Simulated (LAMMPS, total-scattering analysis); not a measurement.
# Al30Cu70: run and scatter

Aim: the structure of Al30Cu70 at 1560 K, and the X-ray and neutron patterns it would give.

Method: classical molecular dynamics (LAMMPS) with the EAM Al-Cu potential (Cai and Ye, Phys. Rev. B 54, 8398 (1996)). Composition: Al 30.0, Cu 70.0 atom %; 600 atoms.

## The run

The step of 2 fs has to resolve the fastest vibration, that of the lightest atoms and stiffest bonds. The random start is relaxed with capped moves and melted at fixed volume, so that it is forgotten as far as a few ps allow.

The input, in.lmp:

```
# melt and quench of Al30Cu70
units metal
atom_style atomic
boundary p p p
region box block 0 20.7586 0 20.7586 0 20.7586
create_box 2 box
mass 1 26.9815   # Al
mass 2 63.5460   # Cu
create_atoms 1 random 180 4356 NULL overlap 1.77 maxtry 2000
create_atoms 2 random 420 4363 NULL overlap 1.77 maxtry 2000
pair_style eam/alloy
pair_coeff * * AlCu.eam.alloy Al Cu
neigh_modify delay 0 every 1 check yes
thermo_style custom step time temp pe press density
thermo_modify norm yes
timestep 0.002
thermo 100
minimize 1e-4 1e-4 200 2000
reset_timestep 0
velocity all create 1830 4357 mom yes dist gaussian
fix lim all nve/limit 0.05
fix lan all langevin 1830 1830 0.2 4358 zero yes
thermo 500
run 1000 post no
unfix lim
unfix lan
thermo 1333
fix md all nvt temp 1830 1830 0.2
run 4000 post no
unfix md
thermo 270
fix md all npt temp 1830 1560 0.2 iso 0 0 2
run 1350 post no
unfix md
thermo 1250
fix md all npt temp 1560 1560 0.2 iso 0 0 2
run 2500 post no
unfix md
print "== production at 1560 K"
dump d all custom 200 s0.traj id type xu yu zu
dump_modify d sort id format float %.3f
thermo 100
fix md all npt temp 1560 1560 0.2 iso 0 0 2
run 4000 post no
unfix md
undump d
```

```console
$ lmp -in in.lmp -log none -nocite
```

```text
[a thinned log: between the lines shown up to 5 are left out unmarked, longer gaps are marked]
LAMMPS (22 Jul 2025 - Update 4)
Created orthogonal box = (0 0 0) to (20.7586 20.7586 20.7586)
Created 180 atoms
Created 420 atoms
   Step          Time           Temp          PotEng         Press         Density
         0   0              0             -1.899902       449920.5       5.8559893
        59   0.118          0             -3.4916558     -83783.073      5.8559893
Loop time of 0.107491 s on 1 MPI rank(s) for 59 steps with 600 atoms
Minimization stats:
  Stopping criterion = energy tolerance
  Energy initial, next-to-last, final =
      -1.8999020253322  -3.49134673397653  -3.49165578559405
  Force two-norm initial, final = 210.66184 1.2445482
  Iterations, force evaluations = 59 61
       500   1              1769.8584     -3.2934542      25239.923      5.8559893
      1000   2              1807.6129     -3.2855405      28149.149      5.8559893
      5000   10             1772.2176     -3.264383       40988.505      5.8559893
      5130   10.26          1764.3601     -3.2652992      1047.9868      5.6068266
      6210   12.42          1633.5489     -3.2807472      1631.2622      5.6669675
      6350   12.7           1544.5876     -3.2782997      2910.5263      5.6690183
      8850   17.7           1605.7008     -3.2768051      782.08391      5.648974
Loop time of 3.6803 s on 1 MPI rank(s) for 2500 steps with 600 atoms
== production at 1560 K (one thermo line in eight is kept)
   Step          Time           Temp          PotEng         Press         Density
      8850   17.7           1605.7008     -3.2768051      782.08391      5.648974
      9600   19.2           1541.4445     -3.2764218     -6921.5759      5.6028116
     10400   20.8           1538.0437     -3.2829121     -5110.5068      5.6353307
     11200   22.4           1554.9966     -3.2796974      771.20966      5.6654056
     12000   24             1572.655      -3.2822061      2185.0936      5.6620497
     12800   25.6           1574.4626     -3.2652273      5848.5855      5.6440715
Loop time of 5.8241 s on 1 MPI rank(s) for 4000 steps with 600 atoms
```

Run time: 19 s on 1 thread of Arm Neoverse V1, with other jobs on the host, peak memory 0.1 GiB.

## Analysis

The totals are in Faber–Ziman form. Below 4 Å⁻¹ the partials are summed on the cell's own reciprocal vectors (from 0.30 Å⁻¹) and folded with a Gaussian of σ = 0.07 Å⁻¹; above it they are transforms of g(r) out to 10.5 Å, tapered over the last 40 %. X-rays take neutral-atom form factors, neutrons coherent lengths (Al 3.449, Cu 7.718 fm). G(r) = 4πrρ₀[g(r) − 1] carries the resolution of a Lorch-windowed transform up to 30 Å⁻¹. The patterns are simulated, not measured. An empirical potential describes the real material only near what it was fitted to; melting points and liquid densities can be off by several percent. It is averaged over 20 frames.

```
T (K)   state  density (g/cm³)  first clear X-ray maximum (Å⁻¹)  its height (X-ray)  first clear neutron maximum (Å⁻¹)  its height (neutron)  Cu–Cu (Å)  Cu around Cu  Al–Cu (Å)      held  D over the elements, rough (10⁻⁹ m²/s)
 1560  liquid            5.653                             2.87                2.29                               2.87                  2.29       2.52          8.58       2.59  pressure                              6.6 to 6.9
```

neutron S(Q):

```
Q (Å⁻¹)  1560 K
    0.8    0.06
    1.1    0.11
    1.4    0.13
    1.7    0.14
    2.0    0.18
    2.3    0.42
    2.6    1.32
    2.9    2.27
    3.2    1.46
    3.5    0.90
    3.8    0.72
    4.1    0.67
    4.4    0.74
    4.7    0.92
    5.0    1.09
    5.3    1.19
    5.6    1.18
    5.9    1.08
    6.2    0.97
    6.5    0.91
    6.8    0.89
    7.1    0.93
    7.4    0.99
    7.7    1.04
    8.0    1.06
    8.3    1.04
    8.6    1.02
    8.9    0.99
```

At 1560 K the maxima of S(Q), Q in Å⁻¹ (height), are X-ray: 2.87 (2.29), 5.42 (1.19), 8.00 (1.06); neutron: 2.87 (2.29), 5.42 (1.19), 7.99 (1.06). Its shells:

```
 pair  first peak (Å)  g there  first minimum (Å)  g there                    neighbours  X-ray weight (f = Z)  neutron weight
Cu–Cu            2.52      2.5               3.66     0.61                           8.6                  0.70            0.70
Al–Cu            2.59      2.6               3.66     0.67  9.6 Cu per Al, 4.1 Al per Cu                  0.27            0.27
Al–Al            2.66      2.0               3.76     0.61                           3.5                  0.03            0.03
```

Bonded neighbours (only these pairs count: cutoffs Al–Al 3.76 Å, Al–Cu 3.66 Å, Cu–Cu 3.66 Å): Al: 10 2.5 %, 11 8.3 %, 12 20 %, 13 28 %, 14 26 %, 15 10 %, 16 3.2 %, 17 0.6 %; Cu: 9 0.8 %, 10 3.5 %, 11 12 %, 12 27 %, 13 31 %, 14 16 %, 15 8.1 %, 16 0.9 %. For Al–Al, Al–Cu and Cu–Cu g doesn't fall to zero at the cutoff, so those shares hang on where it is put.

The tapered transform alone would put 2.20 at the neutron maximum of 2.87 Å⁻¹, where the reciprocal vectors give 2.29; the two routes agree.

**Reading.** The first Cu–Cu shell holds 8.6 Cu at 2.52 Å, with no empty gap behind it, so neighbours come and go. The first Al–Cu shell holds 9.6 Cu at 2.59 Å, with no empty gap behind it, so neighbours come and go. In Bhatia–Thornton form S_CC/(c₁c₂) peaks at 1.40 Å⁻¹ with 1.24, near 1, so the two kinds mix almost at random. With 12.8 neighbours, Q₁r₁ = 7.3 (Q₁ = 2.87 Å⁻¹, r₁ = 2.55 Å from G(r)) and Q₂/Q₁ = 1.89 this is dense packing: simple liquids give about 7.7 and 1.85.

[Logs are printed without paths, hosts, clocks, repeated set-up lines and the standing remarks that a program may print on its own settings, such as how far it seeks lower states.]
